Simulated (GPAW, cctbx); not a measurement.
# How far are the atoms of CdSe from free atoms?

Question: by how much does bonding change the X-ray structure factors of CdSe, how firmly does DFT give the change, and what does a routine refinement make of it?

The structure was built from the zinc-blende structure type, with a starting volume within about 10 % of a database entry's, and then relaxed; it need not be the stable form. All numbers below are calculated.

**1. Relax the structure**

The density hangs on the geometry, so cell and atoms are relaxed first, with the symmetry held. The cutoff is set higher than for the density because stress converges slowly with plane waves.

Settings: GPAW 26.7.0, PBE, 570 eV, 4×4×4 k-points, Fermi–Dirac width 0.05 eV, BFGS to 0.03 eV/Å.

```text
cell
1.0
     0.000000000    2.958844635    2.958844635
     2.958844635    0.000000000    2.958844635
     2.958844635    2.958844635    0.000000000
Cd Se
1 1
Direct
0.000000000 0.000000000 0.000000000
0.750000000 0.750000000 0.750000000
```

```console
$ OMP_NUM_THREADS=1 mpirun -n 4 gpaw python run.py > gpaw.log
```

```text
BFGS:    0       -5.469777        1.376028
BFGS:    1       -5.541140        1.036603
BFGS:    2       -5.645724        0.146083
BFGS:    3       -5.648263        0.018709
cell  4.3760 4.3760 4.3760  60.00 60.00 60.00
volume 59.255 A^3, largest force 0.000 eV/A, largest stress 0.10 GPa
```

The cell moved far, while the k-mesh and basis were chosen for the start, so the final shape may be somewhat biased.

After 3 steps the volume has changed by +14.4 % and the energy by -0.178 eV; the largest stress left is 0.10 GPa. It took 15 s on 4 cores of Arm Neoverse N1 (shared host), peak memory 0.74 GiB.

Relaxed structure: F-43m (no. 216), a = 6.1886 Å, b = 6.1886 Å, c = 6.1886 Å, α = 90.00°, β = 90.00°, γ = 90.00°.

| atom | mult. | x | y | z |
| --- | --- | --- | --- | --- |
| Cd1 | 4 | 0 | 0 | 0 |
| Se1 | 4 | 1/4 | 3/4 | 3/4 |

**2. Density and charge transfer**

X-rays see the whole electron density, so the PAW density is rebuilt with its core regions. Subtracting spherical free atoms from the same code cancels the cores and leaves the deformation density Δρ, the part due to bonding.

Settings: PBE, 450 eV, 5×5×5 k-points, Fermi–Dirac width 0.05 eV; primitive cell of 2 atoms.

```console
$ OMP_NUM_THREADS=1 mpirun -n 4 gpaw python run.py > gpaw.log
```

```text
|iter:   1|       0s |   -6.011233 | -0.73 |       |
|iter:   2|       0s |   -5.930495 | -2.48 | -1.16 |
|iter:   3|       1s |   -5.645466 | -1.35 | -1.21 |
...
|iter:   6|       2s |   -5.644279c| -5.04 | -2.95 |
|iter:   7|       2s |   -5.644283c| -6.35 | -3.49 |
|iter:   8|       2s |   -5.644283c| -7.55c| -4.49c|
```

```text
grid (48, 48, 48)  electrons 82.000  moved by bonding 0.441 e
deformation density beyond 0.5 A of the nuclei: max 0.101, min -0.070 e/A^3
atom        x       y       z   Voronoi charge  moment
Cd1    0.0000  0.0000  0.0000      0.318       0.00
Se2    0.2500  0.2500  0.2500     -0.318       0.00
mean inner potential of superposed free atoms 13.059 V
total magnetic moment 0.000 muB
```

Deformation density in a plane through the shortest contact of the Cd atom at the origin, in 0.01 e/Å³ (clipped at ±99); x from -1.6 to 4.3 Å, y from 2.4 down to -2.4 Å:

```text
  4   .   .  -2  -1   0   0   0   0   0   0   0   0   0   0   0
  3  -1  -1   2   3   1   0   0   0   0   0   0   0   0   0  -1
  2   4   7   9   5   1   0   0   0   0   0   0   0   0   0   0
  1   3   5   5   1  -1  -2  -1   0   0   0   1   2   2   1   0
  0   0  -1  -6  -6  -6  -4   0   2   2  -1  -1   2   2   1   0
 -1  -2  -5   2   .   2  -7   1   6   4  -2   .  -1   0   1   0
 -2  -3  -4   .   .   .  -6   2   8   5   .   .   .  -2   0   0
 -1  -3  -5   0   .   1  -6   1   6   4  -2   .   0   1   1   0
 -1  -2  -3  -6  -4  -5  -3   0   3   3   2   5   8   5   2   0
  0  -1  -1  -2  -3  -3  -2   0   1   2   3   6   7   4   0  -1
  0   0  -1  -1  -1  -1  -1  -1   0   0   1   1  -2  -6  -5  -3
  0   0   0   0  -1  -1  -1  -1  -1  -1  -2  -4  -4   9  -1  -6
  0   0   0   0   0   0   0   0  -1  -1  -3  -5  -1   .   .  -4
```

Atoms in or within 0.15 Å of the plane: Cd (0.0, 0.0), Se (2.7, 0.0) Å. Dots mark points within about 0.45 Å of a nucleus; large values next to them are atomic features.

Se gains most (-0.32 e) and Cd loses most (+0.32 e), as electronegativity suggests. Such charges fall far short of formal ones, since overlapping free atoms already put density on their neighbours. Along the shortest contact from the Cd atom at the map's origin, Cd–Se at 2.68 Å, Δρ is +0.06 e/Å³ at the midpoint; the highest value on the line, +0.12, lies at the edge of the range, 0.5 Å from Cd, and is an atomic rather than a bond feature: a modest build-up. Point values carry grid noise of about 0.01 e/Å³. The run needed 8 iterations, 8.1 s.

**3. Structure factors**

The Fourier components of Δρ, added to those of the free atoms, give the static X-ray structure factors; the Mott–Bethe relation turns them into the Fourier components V of the potential that fast electrons feel.

```text
static structure factors of the conventional cell: F in electrons, V (Mott-Bethe) in volts
   h  k  l      d  |F| table  |F| free   |F| DFT   change   |V| free  |V| DFT  change %
   1  1  1  3.5730   207.324   207.390   207.531    0.141     6.900    6.855     -0.6
   0  2  0  3.0943    50.372    50.261    49.542   -0.718     1.063    1.196     12.5
   0  2  2  2.1880   252.212   252.015   251.840   -0.175     7.035    7.051      0.2
   1  3  1  1.8659   170.559   170.335   170.109   -0.227     4.374    4.390      0.4
   2  2  2  1.7865    41.487    41.362    41.824    0.463     0.903    0.876     -3.1
   0  4  0  1.5471   218.473   218.161   218.102   -0.059     5.084    5.087      0.1
   1  3  3  1.4198   150.121   149.941   150.229    0.288     3.327    3.316     -0.3
   0  4  2  1.3838    35.088    35.181    35.483    0.301     0.771    0.760     -1.4
   2  4  2  1.2632   196.361   196.189   196.380    0.191     4.068    4.062     -0.1
   3  3  3  1.1910   135.989   135.935   136.034    0.099     2.725    2.723     -0.1
   1  5  1  1.1910   135.989   135.935   136.042    0.107     2.725    2.722     -0.1
   0  4  4  1.0940   180.048   180.011   180.156    0.145     3.425    3.422     -0.1
   1  5  3  1.0461   125.389   125.420   125.494    0.074     2.325    2.323     -0.1
   2  4  4  1.0314    28.821    29.145    29.160    0.015     0.552    0.552     -0.1
```

The largest X-ray change is -0.72 e on 020, 1.4 % of |F|. For electrons V goes as (Z − F)/g², so a change of F counts against Z − F, which is small at low angle and wherever the atoms' terms cancel: |V| of 020 moves by +12.5 % (1.06 to 1.20 V) against -1.4 % in |F|. The last three rows change by 0.14 e or less, against 0.72 e at the top: the effect is concentrated at low angle. The tabulated Hartree–Fock atoms differ from the free DFT atoms by up to 0.32 e, so the choice of reference atom matters too.

**4. Which functional?**

The same geometry is run with other functionals, to see whether the bonding signal is larger than the spread between approximations. Free atoms are LDA for LDA and PBE otherwise, meta-GGAs and hybrids keep PBE cores; hybrids take a coarser mesh, so PBE is repeated on it.

| run | ΔF 020 (e) | ΔF 222 (e) | ΔF 042 (e) | q(Se) (e) | moved (e) | time |
| --- | --- | --- | --- | --- | --- | --- |
| PBE | -0.718 | +0.463 | +0.301 | -0.318 | 0.441 | 8.1 s |
| LDA | -0.676 | +0.406 | +0.275 | -0.290 | 0.402 | 7.2 s |
| revPBE | -0.725 | +0.507 | +0.315 | -0.332 | 0.472 | 7.6 s |
| r2SCAN | -0.759 | +0.624 | +0.391 | -0.369 | 0.502 | 34 s |
| HSE06 3×3×3 | -0.769 | +0.649 | +0.396 | -0.377 | 0.526 | 4.3 min |
| PBE 3×3×3 | -0.780 | +0.502 | +0.318 | -0.341 | 0.474 | 7.1 s |
| PBE 300 eV | -0.732 | +0.458 | +0.331 | -0.317 | 0.454 | 6.8 s |
| PBE 650 eV | -0.717 | +0.464 | +0.301 | -0.314 | 0.442 | 9.4 s |
| PBE 3×3×3 | -0.780 | +0.502 | +0.318 | -0.341 | 0.474 | 6.9 s |
| PBE 1×1×1 (unsound) | -1.661 | +0.435 | +0.336 | -0.374 | 0.565 | 7.2 s |

At the base's settings ΔF(020) spans -0.759 to -0.676 e, a spread of 12 % of the PBE value; over the three listed reflections the spread is at most 47 %, so the sign holds and the size hangs on the functional. Like for like on the coarse mesh, ΔF(020) goes from -0.780 e (PBE) to -0.769 e (HSE06), at 36 times the time; the mesh alone moves PBE by -0.062 e. The run marked unsound (k-mesh far too coarse) misses ΔF(020) by 0.943 e. The hybrid runs use crystal symmetry and a single coarse mesh, with no separate check of either. Times are from shared hosts.

**5. What a spherical-atom refinement makes of it**

Routine crystallography fits spherical atoms. To see the bias, intensities are simulated from tabulated atoms plus the DFT change ΔF, so that bonding alone can misfit (2732 reflections of the full sphere, merged to the counts below, to 0.45 Å, 1.5 % proportional noise plus counting noise, assumed isotropic U as listed, Δρ smeared by the mean U) and refined with cctbx over different ranges.

| range | data | R1 | GooF | U Cd1 (true 0.0052) | U Se1 (true 0.006) | largest shift (Å) | Δρ max, min (e/Å³) |
| --- | --- | --- | --- | --- | --- | --- | --- |
| all data | 173 | 0.0027 | 0.99 | 0.0052 | 0.0060 | 0.0000 | 0.15, -0.20 |
| low resolution, d > 0.84 | 36 | 0.0028 | 1.26 | 0.0052 | 0.0061 | 0.0000 | 0.07, -0.08 |
| high order, d < 0.75 | 125 | 0.0025 | 0.88 | 0.0052 | 0.0060 | 0.0000 | 0.14, -0.13 |
| occupancies free, d > 0.7 | 57 | 0.0026 | 1.16 | 0.0053 | 0.0061 | 0.0000 | 0.08, -0.12 |

With all data GooF is 0.99, so at this noise the bonding hardly shows; the top residual peak, near noise level, lies 2.68 Å from Se and 2.68 Å from Se. No U is off by more than 3 s.u. at low resolution. Symmetry fixes every coordinate, so the shifts are zero by construction. With Cd1 held at 1 and the scale free, the other occupancies refine to Se1 1.000(0.001), within three s.u. of full.

**6. Answer**

Bonding moves 0.44 e in the primitive cell of CdSe and changes the structure factors of the conventional cell in the table above by at most 0.72 e (020, 1.4 %). The shortest bond, Cd–Se, has Δρ = +0.06 e/Å³ at its midpoint. At the base's settings ΔF(020) spans -0.759 to -0.676 e, a spread of 12 % of the PBE value; over the three listed reflections the spread is at most 47 %, so the sign holds and the size hangs on the functional. With all data GooF is 0.99, so at this noise the bonding hardly shows. Limits: static density, frozen cores, no spin–orbit coupling.

[Outputs are excerpts: Python notices, other lines and further rows are left out; steps that failed or that the build refused (PBEsol, TPSS) are not shown.]

[Logs are printed without paths, hosts, clocks, repeated set-up lines and the standing remarks that a program may print on its own settings, such as how far it seeks lower states.]
